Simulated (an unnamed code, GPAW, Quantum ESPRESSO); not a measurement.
# Zr3Ti5H8 (Ti on 62 % of the Zr sites, one arrangement): spectral function in the small cell's zone, part 2 of 7

Wanted: the spectral function A(k,E) of Zr3Ti5H8 (Ti on 62 % of the Zr sites, one arrangement) along the parent's path.

unnamed code, Quantum ESPRESSO 7.5 and GPAW 26.7.0; DFT, PBEsol, plane-wave PAW, default files, scalar-relativistic (the session's first sound run).

So far: Starting point; Relaxation.

The structure was built from a prototype and need not be the compound's stable phase.

### 3. Unfolding onto the small cell

The supercell folds the bands of 4 small cells together. Projecting each state on the small cell's wave vectors undoes that and gives the initial-state part of what angle-resolved photoemission maps, without matrix elements.

Contents of input.yaml:

```yaml
crystal:
  lattice:
    - [6.1164598421, 0.0, 0.0]
    - [0.0, 6.1164598421, 0.0]
    - [-3.0582299211, -3.0582299211, 4.7105878]
  atoms:
    - { symbol: Ti, position: [0.5, 0.25, 0.5] }
    - { symbol: Ti, position: [0.5, 0.75, 0.5] }
    - { symbol: Ti, position: [0.0, 0.25, 0.5] }
    - { symbol: Zr, position: [0.0, 0.75, 0.5] }
    - { symbol: Ti, position: [0.0, 0.25, 0.0] }
    - { symbol: Ti, position: [0.0, 0.75, 0.0] }
    - { symbol: Zr, position: [0.5, 0.25, 0.0] }
    - { symbol: Zr, position: [0.5, 0.75, 0.0] }
    - { symbol: H, position: [0.1250694389, 0.1251430751, 0.2502861501] }
    - { symbol: H, position: [0.13317175, 0.6196015018, 0.2392030037] }
    - { symbol: H, position: [0.6371216738, 0.1371679263, 0.2743358527] }
    - { symbol: H, position: [0.6166853789, 0.631426208, 0.262852416] }
    - { symbol: H, position: [0.3628783262, 0.3628320737, 0.7256641473] }
    - { symbol: H, position: [0.3833146211, 0.868573792, 0.737147584] }
    - { symbol: H, position: [0.8749305611, 0.3748569249, 0.7497138499] }
    - { symbol: H, position: [0.86682825, 0.8803984982, 0.7607969963] }
kpoints:
  mp_grid: { grid: [6, 6, 6] }
scf:
  occupations: { method: fermi_dirac, width: 0.05 }
  n_extra_bands: 18
hamiltonian:
  xc: pbesol
  pseudopotentials: { kind: paw }
output:
  forces: true
  stress: true
  dos:
    projected: true
    de: 0.05
    e_range: [-30, 12]
    method: { smearing: { sigma: 0.1, scheme: gaussian } }
  eigenstates:
    kpoints:
      - [0.0, 0.0, 0.0]
      - [0.0, 0.125, -0.0625]
      - [0.0, 0.25, -0.125]
      - [0.0, 0.375, -0.1875]
      - [0.0, 0.5, -0.25]
      - [0.0, -0.375, -0.3125]
      # [... 34 more points ...]
      - [-0.25, 0.0, -0.375]
      - [-0.125, 0.0, -0.4375]
    e_range: [-9.0, 4.0]
    unfold: { supercell_matrix: [[2, 0, 0], [0, 2, 0], [-1, -1, 1]] }
  write_density: true
  write_potential: true
  elf: true
  volumetric_format: npy
```

Started as:

```console
> dft run input.yaml --threads 4 --pin off --max-ram 14336MiB --backend cpu --events-out ev --progress --plain --runs-dir out
```

Numbers of over 12 decimals in the logs are rounded to 6 here.

Output:

```text
[...]
Crystal: 16 atoms, lattice volume = 176.228 Å³
Basis set: ecut = 420 eV, 3423 PW (Γ), exchange–correlation on 90×90×90 points (8 copies of the dense FFT grid, shifted against one another)
Bands: 70, of which v1, the nominal top of the filled ones, is band 52 counted from 1 (51 counted from 0)
Symmetry: 4 space group operations
[...]
k-points: 68 of 216
[...]
SCF iter   1: F=—  HF=-24887.077850 eV  |F-HF|=—  |Δ(HF+E_count)|=         —  Δρ=1.27e-2  dr2=2.78e-1  ethr=1.77e-3  ⟨swp⟩=5.6  Hψ=18538  notcnv=0  defer=32
[...]
SCF iter   7: F=-24887.021241 eV  HF=-24887.021241 eV  |F-HF|=2.01e-8  |Δ(HF+E_count)|=   1.80e-8  Δρ=3.83e-6  dr2=3.00e-8  ethr=9.62e-11  ⟨swp⟩=14.0  Hψ=28427  notcnv=0
SCF 1 converged in 7 iterations: F = -24887.021241 eV  dr2 = 3.00e-8
[...]
NSCF: frozen V_eff on 42 k-points
SCF converged after 7 iterations
Free energy (F): -24887.021241 eV
[...]
Internal energy: -24886.945915 eV  (E = F + TS)
E sigma→0 (E₀):  -24886.983578 eV
Entropy (-TS):   -0.075326 eV (-4.708 meV/atom)
Fermi energy:    12.336099 eV
[...]
--- Forces (eV/Å), atoms counted from 1 ---
  atom   1  Ti     0.00000000     0.00000000     0.00000000
  atom   2  Ti    -0.00000000     0.00000000     0.00000000
  atom   3  Ti     0.00000000     0.00000000     0.00000000
  atom   4  Zr     0.00000000     0.00000000    -0.00000000
  atom   5  Ti     0.00000000     0.00000000     0.00000000
  atom   6  Ti    -0.00000000     0.00000000     0.00000000
  atom   7  Zr     0.00000000     0.00000000     0.00000000
  atom   8  Zr     0.00000000     0.00000000    -0.00000000
  atom   9  H     -0.00091883    -0.00000000     0.00023465
  atom  10  H      0.00747988     0.00000000    -0.00562243
  atom  11  H      0.00010153     0.00000000    -0.00618044
  atom  12  H      0.00782617     0.00000000    -0.00629203
  atom  13  H     -0.00010153    -0.00000000     0.00618044
  atom  14  H     -0.00782617    -0.00000000     0.00629203
  atom  15  H      0.00091883     0.00000000    -0.00023465
  atom  16  H     -0.00747988    -0.00000000     0.00562243
  max |Σ_I F_I| component: 1.73e-18 eV/Å
--- Stress (GPa, compression-positive) ---
       -2.381345      -0.000000       0.032942
       -0.000000      -1.316265      -0.000000
        0.032942      -0.000000      -0.521087
  P = ⅓ Tr σ = -1.4062 GPa (-14.062 kbar)
--- Band table (eV; the first three rows and the last of 68) ---
  k-point 0: bands = [... 48 lower, 12.1985, 12.3546, 12.5298, 12.5623, 12.5659, 12.7269, 12.8283, 12.8301, ... 14 higher]
  k-point 1: bands = [... 48 lower, 12.1001, 12.2195, 12.2484, 12.3697, 12.5453, 12.5621, 12.9370, 12.9426, ... 14 higher]
  k-point 2: bands = [... 48 lower, 11.8605, 11.8748, 11.9331, 12.0543, 12.2915, 12.3071, 12.9865, 13.1717, ... 14 higher]
  k-point 67: bands = [... 48 lower, 11.5323, 11.6481, 11.7445, 11.8150, 12.5140, 12.5218, 12.9524, 12.9803, ... 14 higher]
```

Run time: 23 s. Hardware: 4 threads of Arm Neoverse V2, shared host; peak memory 1 GiB; 90 s of CPU time.

Numbers from this step:

* pressure: -1.406 GPa
* zero of energy: Fermi level
* share of occupied states in no projected shell: 0.0157 of the occupied states in the window
* DOS at the Fermi level: 8.946 states/eV/cell

A(k,E), total over k along the path and E. Zero: Fermi level.

Values in eV⁻¹, 12 rows by 16 columns, each cell a mean:
```
1.2 1.8 2.0 2.4 1.5 0.5 1.7 1.7 1.5 1.0 2.0 2.0 0.6 0.3 0.6 1.2
1.4 1.3 1.0 0.7 0.9 0.1 0.7 2.4 1.4 2.4 1.8 1.5 1.8 1.3 1.6 0.9
1.8 1.8 1.2 1.2 0.3 0.2 0.2 0.7 1.9 1.4 1.7 2.0 2.8 3.5 1.2 1.4
0.1 0.2 1.8 1.9 0.9 0.1 0.6 0.7 0.1 0.2 0.8 1.1 0.5 0.2 1.8 0.9
0.1 1.4 1.2 1.1 1.5 1.0 1.8 1.8 0.5 0.8 1.4 1.1 0.6 0.3 1.1 2.0
1.9 0.5 0.1 0.1 0.7 1.8 0.6 0.1 1.5 1.2 0.0 0.0 0.5 0.8 0.1 0.1
1.1 0.1 0.0 0.0 0.1 0.5 0.1 0.0 0.9 0.3 0.0 0.0 0.2 0.4 0.0 0.0
0.1 0.8 0.6 0.3 0.3 0.6 0.3 0.6 0.2 0.4 0.0 0.0 0.6 0.7 0.9 0.6
0.0 0.2 0.5 0.6 1.2 0.3 1.2 0.5 0.0 0.3 0.1 0.4 0.4 0.1 0.4 1.1
0.0 0.0 0.6 1.2 0.3 0.6 0.4 0.3 0.0 0.1 0.8 0.7 0.1 0.1 0.6 0.4
0.0 0.4 0.4 0.0 0.1 0.2 0.1 0.6 0.0 0.1 1.2 1.0 1.0 0.8 0.3 0.0
0.5 0.6 0.0 0.0 0.0 0.0 0.0 0.2 0.6 0.7 0.1 0.0 0.0 0.0 0.0 0.0
```
Columns: k along the path (Å⁻¹) from 0 to 6.23 (not evenly spaced); rows upwards: E (eV) from -8.7 to 2.33.

Peaks of A(k,E) at the labelled points: for each region the eleven nearest the zero at most, each over 6 % of that point's highest, and the highest may be left out; weight and spread sum the levels within three half widths or 0.3 eV, so near peaks share levels. Peaks of the spectral function, the first 40 of 51 rows:

```tsv
point	weight on	E (eV)	A (1/eV)	weight near the peak	rms spread of levels (eV)
Γ	total	-3.58	6.138	0.97	0.023
Γ	total	-2.96	3.736	1.281	0.113
Γ	total	-2.72	4.316	1.966	0.192
Γ	total	-2.46	4.436	1.409	0.13
Γ	total	0.02	6.064	1.039	0.058
Γ	total	0.58	7.096	1.908	0.06
Γ	total	0.92	1.167	0.82	0.112
Γ	total	1.7	5.466	0.856	0
X	total	-6.6	5.997	0.969	0.003
X	total	-5.88	2.625	0.405	0
X	total	-4.94	3.658	0.593	0.003
X	total	-2.1	6.125	1.019	0.028
X	total	-0.64	6.539	2.04	0.093
X	total	-0.48	6.778	2.089	0.105
X	total	-0.18	5.751	1.081	0.083
X	total	1.22	3.657	1.464	0.136
X	total	1.52	8.97	2.343	0.137
X	total	1.8	4.632	1.409	0.134
M	total	-4.4	0.727	0.464	0.096
M	total	-3.76	3.396	0.542	0.025
M	total	-2.94	2.73	1.928	0.117
M	total	-2.74	4.637	1.99	0.12
M	total	-2.64	6.961	1.614	0.061
M	total	-1.6	5.836	0.936	0
M	total	0.22	0.787	0.185	0.133
Z	total	-6.96	7.345	1.971	0.067
Z	total	-1.5	6.916	1.891	0.065
Z	total	-1.38	6.815	1.883	0.061
Z	total	-0.62	0.747	0.167	0.1
Z	total	0.04	10.62	1.869	0.033
Z	total	1.24	6.43	1.781	0.117
Z	total	1.52	3.086	2.054	0.201
Z	total	1.7	5.189	1.303	0.099
Z	total	2.1	5.709	1.078	0.114
R	total	-4.64	1.51	0.595	0.117
R	total	-4.4	2.383	0.595	0.117
R	total	-3.76	2.517	0.398	0.017
R	total	-2.54	6.007	0.992	0.036
R	total	-0.16	6.171	0.961	0.021
R	total	0.22	10.84	2.666	0.129
```

The DOS has structure finer than the step of the table below, so its rows give means over 1 eV, whole bins alone (the curve runs from -28.9 to 2.08 eV). Peaks (eV: height): total -26.4: 34.2, -5.9: 7.70, 1.3: 14.3; Ti 3d -5.0: 1.68, -0.9: 6.14, 1.3: 11.3; Zr 4d -5.9: 1.31, -1.9: 3.99, -0.3: 2.78, 0.4: 3.17; H 1s -7.2: 2.36, -6.9: 2.41, -5.9: 3.86, -5.0: 4.48; Ti 4s -7.8: 0.665, -7.2: 1.20, -6.9: 0.947, -1.9: 1.23.

* holds the states left over by the projection beside any projected weight of its own, shared among the starred shells. Table of DOS by E, zero at the Fermi level; means over each step; 7 of 9 lines; values in states/eV/cell:

```tsv
E (eV)	total	Ti 3d	Zr 4d	H 1s	Ti 4s	Zr 5s	Ti 4p*
-28	9.1e-5	0	0	5.1e-6	0	0	0
-27	9.25	0.0273	0.0388	0.179	0.0416	0.0245	0.0108
-26	8.75	0.0211	0.0233	0.0263	0.0222	0.0100	0.00495
-25	0	0	0	0	0	0	0
-24	0	0	0	0	0	0	0
-23	0	0	0	0	0	0	0
-22	0	0	0	0	0	0	0
-21	0	0	0	0	0	0	0
-20	0	0	0	0	0	0	0
-19	0	0	0	0	0	0	0
-18	0	0	0	0	0	0	0
-17	0	0	0	0	0	0	0
-16	0	0	0	0	0	0	0
-15	0	0	0	0	0	0	0
-14	0	0	0	0	0	0	0
-13	0	0	0	0	0	0	0
-12	0	0	0	0	0	0	0
-11	0	0	0	0	0	0	0
-10	0	0	0	0	0	0	0
-9	0.148	0.00605	0.00580	0.0493	0.0540	0.0314	5.9e-4
-8	1.26	0.0669	0.0773	0.483	0.388	0.216	0.0131
-7	4.19	0.446	0.682	1.87	0.770	0.309	0.0528
-6	4.20	0.690	0.645	2.16	0.373	0.195	0.0692
-5	5.51	1.09	0.481	3.34	0.215	0.149	0.107
-4	0.686	0.0777	0.0442	0.497	0.0141	0.0134	0.0157
-3	0.434	0.170	0.190	0.0120	0.0318	0.0268	0.00204
-2	8.84	3.74	3.15	0.244	0.806	0.677	0.124
-1	9.84	5.40	3.15	0.103	0.478	0.227	0.283
0	10.5	6.85	2.61	0.0475	0.286	0.159	0.336
1	12.6	9.58	2.52	0.0303	0.150	0.105	0.159
```

Simulated valence spectra by photon energy, shown to 13 eV, since a deeper line would dwarf them at some energies; the 100 % can be that line's tail at the edge; this run's widths, added to any smearing of the DOS itself: Gaussian 0.15 eV, Lorentzian 0.1 eV plus 0.05 an eV of depth. The intensity by binding energy, zero at the Fermi level; values in % of the maximum within 13 eV:

```tsv
binding energy (eV)	21.2 eV	60 eV	100 eV	1486.7 eV	9251.7 eV
-1.0	1.61	1.60	1.56	1.96	1.94
-0.5	3.31	3.57	3.52	3.50	2.87
0.0	42.8	54.0	54.1	37.6	21.1
0.5	78.8	89.5	89.0	72.4	42.0
1.0	94.1	98.0	96.7	87.8	48.4
1.5	97.9	90.8	88.6	96.1	68.6
2.0	87.3	70.1	67.5	96.4	98.9
2.5	32.7	24.8	23.6	35.2	32.2
3.0	6.99	4.94	4.65	7.09	6.90
3.5	5.11	2.91	2.63	3.82	4.40
4.0	11.1	4.70	3.97	4.69	5.69
4.5	28.4	12.6	10.9	9.48	11.4
5.0	56.1	27.6	24.3	19.5	23.2
5.5	47.2	20.6	17.7	21.5	27.2
6.0	44.2	19.3	16.6	23.8	30.8
6.5	32.5	12.2	10.1	21.3	34.1
7.0	35.0	13.1	10.8	25.8	46.6
7.5	20.5	7.55	6.27	17.6	38.2
8.0	9.51	3.61	3.05	10.0	26.4
8.5	5.05	2.00	1.70	6.34	17.0
9.0	2.29	0.977	0.818	3.42	7.82
9.5	1.27	0.589	0.483	2.42	4.71
10.0	0.870	0.437	0.351	2.15	3.92
10.5	0.653	0.353	0.277	2.07	3.65
11.0	0.514	0.299	0.229	2.07	3.59
11.5	-	0.263	0.195	2.11	3.63
12.0	-	0.237	0.171	2.19	3.74
12.5	-	0.219	0.152	2.29	3.91
```

Maxima picked by a test of local sharpness, so broad peaks and shoulders can be missing; peaks within 0.45 eV of a curve's cut are left out. Valence peaks, by row:

```tsv
photon energy (eV)	binding energy (eV)	height (% of the maximum within 13 eV)	main shell	its share (%)
21.2	6.85	36.08	H 1s	59.09
21.2	5.85	47.56	H 1s	61.08
21.2	5.05	56.93	H 1s	69.83
21.2	1.3	100	Zr 4d	63.24
21.2	0.35	83.32	Zr 4d	54.84
60	26.5	26.57	Zr 4p	97.78
60	6.9	13.37	Ti 3d	56.39
60	5.85	21.06	Ti 3d	66.62
60	5	27.8	Ti 3d	69.92
60	0.95	98.66	Ti 3d	93.22
60	0.3	100	Ti 3d	94.65
100	26.5	8.585	Zr 4p	94.21
100	6.9	11.07	Ti 3d	70.87
100	5.85	18.13	Ti 3d	80.46
100	5	24.47	Ti 3d	82.58
100	0.95	97.51	Ti 3d	98.09
100	0.3	100	Ti 3d	98.42
1487	26.5	739.2	Zr 4p	99.86
1487	6.95	25.95	Zr 4d	48.39
1487	5.9	24.76	Zr 4d	58.22
1487	1.9	100	Zr 4d	69.21
1487	0.4	74.8	Zr 4d	69.06
9252	26.5	1259	Zr 4p	99.85
9252	7.15	47.51	Ti 4s	51.98
9252	5.9	31.02	Ti 4s	44.18
9252	2	100	Zr 5s	48.11
9252	0.4	42.79	Zr 5s	31.29
```

Shapes are the site's partial DOS without matrix elements, which overweights lines from ligand s bands. Intensity against emission energy less the core level's binding energy, zero at the Fermi level; read off at these points; values in % of the unpolarised maximum:

```tsv
emission energy less the core level's binding energy (eV)	Ti L-alpha	Zr L-beta2
-28.0	0.113	0.544
-27.0	0.307	0.813
-26.0	0.282	0.786
-25.0	0.107	0.553
-24.0	0.0639	0.436
-23.0	0.0520	0.400
-22.0	0.0491	0.400
-21.0	0.0501	0.422
-20.0	0.0534	0.458
-19.0	0.0585	0.507
-18.0	0.0654	0.572
-17.0	0.0745	0.654
-16.0	0.0863	0.760
-15.0	0.102	0.899
-14.0	0.123	1.09
-13.0	0.152	1.35
-12.0	0.195	1.73
-11.0	0.264	2.33
-10.0	0.393	3.41
-9.0	0.765	5.72
-8.0	2.31	11.3
-7.0	8.23	20.6
-6.0	14.0	24.8
-5.0	20.4	23.3
-4.0	4.60	22.1
-3.0	7.30	40.6
-2.0	68.1	87.8
-1.4	94.6	99.9
-1.0	99.7	95.5
0.0	57.2	55.9
1.0	3.14	20.7
```

Window up to 2.1 eV. Shell moments, by row:

```tsv
element	shell	occupied states an atom	centre of occupied part (eV)	rms width of occupied part (eV)	centre up to the window's top (eV)	rms width up to the window's top (eV)
Ti	4s	0.676	-4.814	4.098	-4.329	4.236
Ti	4p*	0.1766	-2.786	3.972	-1.596	3.743
Ti	3d	2.948	-1.944	2.318	-0.2196	2.198
Zr	5s	0.661	-4.408	3.991	-3.819	4.143
Zr	4p	5.855	-26.54	0.2367	-26.54	0.2367
Zr	5p*	0.2399	-2.933	2.526	-1.898	2.791
Zr	4d	3.243	-2.442	2.825	-1.103	2.846
H	1s	1.124	-6.126	3.423	-6.042	3.494
```

Electrostatic potential energy in the ac plane of the conventional cell at fractional y = 0.000, with atoms of Ti and Zr and H within 0.2 Å of it. With pseudopotentials it is smooth inside the atoms' cores, unlike the true potential.

Values in eV, 9 rows by 16 columns, each cell a mean:
```
-17   0 -13  11  14  14   0 -24 -17   2  -7  12  13  13  -1 -24
  8   2   5  15  16  14   5  -2   8  -2   2  15  16  14   5  -2
  3   2  12  16  15  12  -4   9   6   5  13  16  15  10  -7   9
-35 -16  11  13  12   2 -11  -5 -21  -8  12  14  11   0  -6 -12
-38  -5  10  11  11  12   3 -24 -25   0  10  11  11  12  -1 -37
-10  -6 -10  12  14  14   0 -16  -3 -11  -6  12  14  13  -5 -28
  9   2  10  15  16  14   8   9  10   3  12  15  16  13   7   6
 -8  -2  13  15  14   2 -13   6  -8  -2  13  16  14   4  -8   6
-26  -6  12  13  12   4   4 -17 -26  -6  12  13  12  -2   1 -17
```
Columns run along a (11.2 Å; values clipped at the 3rd and 97th percentile), rows up along c (6.1 Å), edges of the conventional cell, whose origin can differ from the input's. Atoms in or near the plane, at fractional coordinates: Ti at (0.50, 0.00), Ti at (0.00, 0.00), Ti at (0.50, 0.50), Zr at (0.00, 0.50), H at (0.38, 0.13), H at (0.87, 0.11), H at (0.39, 0.64), H at (0.88, 0.65), H at (0.61, 0.36), H at (0.12, 0.35), H at (0.62, 0.87), H at (0.13, 0.89).

ELF in the ac plane of the conventional cell at fractional y = 0.000, with atoms of Ti and Zr and H within 0.2 Å of it. It is the smooth field of the valence electrons, not physical close to the nuclei.

Values, 9 rows by 16 columns, each cell a mean:
```
0.44 0.53 0.96 0.52 0.33 0.40 0.24 0.51 0.44 0.51 0.94 0.49 0.34 0.45 0.24 0.51
0.27 0.79 0.74 0.43 0.47 0.34 0.20 0.27 0.29 0.88 0.80 0.41 0.42 0.32 0.22 0.28
0.27 0.28 0.25 0.50 0.44 0.55 0.84 0.52 0.22 0.28 0.31 0.47 0.41 0.61 0.87 0.45
0.70 0.55 0.26 0.36 0.28 0.81 0.84 0.36 0.52 0.33 0.29 0.34 0.29 0.84 0.75 0.47
0.51 0.40 0.62 0.36 0.25 0.57 0.30 0.43 0.36 0.34 0.70 0.34 0.27 0.52 0.35 0.60
0.46 0.73 0.92 0.38 0.34 0.33 0.21 0.47 0.35 0.83 0.89 0.35 0.37 0.30 0.38 0.69
0.31 0.71 0.57 0.43 0.47 0.40 0.44 0.30 0.36 0.68 0.51 0.46 0.52 0.34 0.33 0.27
0.36 0.23 0.25 0.40 0.36 0.80 0.95 0.37 0.35 0.23 0.26 0.43 0.39 0.77 0.92 0.35
0.40 0.32 0.50 0.45 0.37 0.86 0.51 0.42 0.40 0.32 0.44 0.40 0.40 0.91 0.54 0.42
```
Columns run along a (11.2 Å), rows up along c (6.1 Å), edges of the conventional cell, whose origin can differ from the input's. Atoms in or near the plane, at fractional coordinates: Ti at (0.50, 0.00), Ti at (0.00, 0.00), Ti at (0.50, 0.50), Zr at (0.00, 0.50), H at (0.38, 0.13), H at (0.87, 0.11), H at (0.39, 0.64), H at (0.88, 0.65), H at (0.61, 0.36), H at (0.12, 0.35), H at (0.62, 0.87), H at (0.13, 0.89).

Valence density in the ac plane of the conventional cell at fractional y = 0.000, with atoms of Ti and Zr and H within 0.2 Å of it. It is the smooth field of the valence electrons, not physical close to the nuclei.

Ten steps, logarithmic in the rise over the least value, from '0' (0.12 × 1e0 e/Å³) to '9' (9.82 × 1e0 e/Å³), each cell a mean:
```
97334421111114899732332111111489
74345421000015787424542100001578
32344310000013442235531000001344
12232100000122221233210000012322
22321000001234321222100000124432
45531000002355323442100001245433
77641000112454357863100011355336
78631111112332589962111112333367
77522221112224899852222111222477
76334421111115898534432111112578
53355421000014665235531000012566
22454210000012322245320000012343
12332100000122211233210000012221
23321000001344212332100000124321
66531000012554236652100001245423
99731110113443479963100012355347
99622221112323799962121112332379
```
Columns run along a (11.2 Å), rows up along c (6.1 Å), edges of the conventional cell, whose origin can differ from the input's. Atoms in or near the plane, at fractional coordinates: Ti at (0.50, 0.00), Ti at (0.00, 0.00), Ti at (0.50, 0.50), Zr at (0.00, 0.50), H at (0.38, 0.13), H at (0.87, 0.11), H at (0.39, 0.64), H at (0.88, 0.65), H at (0.61, 0.36), H at (0.12, 0.35), H at (0.62, 0.87), H at (0.13, 0.89).

Recipe: projected DOS times atomic cross section and asymmetry factor (linear light, 10° from the polarisation), occupied states only, Fermi edge at 300 K, a Lorentzian width of 0.1 eV growing by 0.05 eV per eV of binding energy, and a resolution of 0.15 eV. Curves are cut 10 eV under the photon energy, above any shell that the free atom's threshold puts out of reach, or at the lower edge of the window: 11.2 eV at 21.2 eV, 28.9 eV at 60 eV, 28.9 eV at 100 eV, 28.9 eV at 1486.7 eV and 28.9 eV at 9251.7 eV. A star in tables and legends marks shells that hold the states left over by the projection (1.6 % of the filled ones), a stand-in for orbitals that the files don't project on. Matrix elements of the solid and inelastic losses aren't modelled, nor non-dipole terms, which matter above 3 keV.

How the area divides among the shells (%):

```tsv
shell	21.2 eV	60 eV	100 eV	1486.7 eV	9251.7 eV
Ti 4s	0.5	1.0	1.5	1.9	3.7
Ti 3d	25.0	70.8	87.2	1.9	0.1
Zr 5s	0.1	0.4	0.6	1.1	3.8
Zr 4p	0.0	17.1	6.3	84.9	90.7
Zr 4d	46.4	5.2	0.9	9.9	1.5
H 1s	27.8	5.5	3.4	0.1	0.0
```

States with weight above 0.08 nearest the zero at Γ of the zone, within the window kept, -8.9 to 2.4 eV (levels that the program groups as degenerate share a row):

```tsv
E (eV)	weight, total
-2.76	0.23
-2.71	0.50
-2.47	0.67
0.02	0.93
0.49	0.23
0.49	0.27
0.57	0.71
0.64	0.68
0.94	0.08
1.70	0.86
```

States with weight above 0.08 nearest the zero at X of the zone, within the window kept, -8.9 to 2.4 eV (levels that the program groups as degenerate share a row):

```tsv
E (eV)	weight, total
-0.64	0.92
-0.48	0.94
-0.37	0.18
-0.18	0.81
1.21	0.27
1.21	0.25
1.50	0.90
1.53	0.62
1.60	0.10
1.81	0.68
```

States with weight above 0.08 nearest the zero at M of the zone, within the window kept, -8.9 to 2.4 eV (levels that the program groups as degenerate share a row):

```tsv
E (eV)	weight, total
-6.06	0.82
-4.63	0.37
-4.39	0.09
-3.77	0.53
-2.95	0.38
-2.76	0.48
-2.71	0.11
-2.64	0.96
-1.59	0.94
0.23	0.08
```

States with weight above 0.08 nearest the zero at Z of the zone, within the window kept, -8.9 to 2.4 eV (levels that the program groups as degenerate share a row):

```tsv
E (eV)	weight, total
-1.50	0.95
-1.38	0.94
0.03	0.90
0.06	0.94
1.21	0.65
1.27	0.62
1.36	0.13
1.52	0.21
1.53	0.16
1.71	0.73
```

The largest force component on a free atom is 0.008 eV/Å, so the atoms are at rest for these settings too. At the Fermi level the DOS is 8.95 states/eV a cell, and on the broadened curves Ti 3d holds 64 % of the total there.

[end of part 2 of 7]

[Logs are printed without paths, hosts, clocks, repeated set-up lines and the standing remarks that a program may print on its own settings, such as how far it seeks lower states.]

[Hosts, paths, dates, database ids (printed as entryN), source tags and the programs' standing remarks are cut or masked in the printed files.]

[Maps of the electrostatic potential energy from the unnamed code leave out the sawtooth potential of an applied field or a dipole correction, so their vacuum need not be flat; work functions include it.]
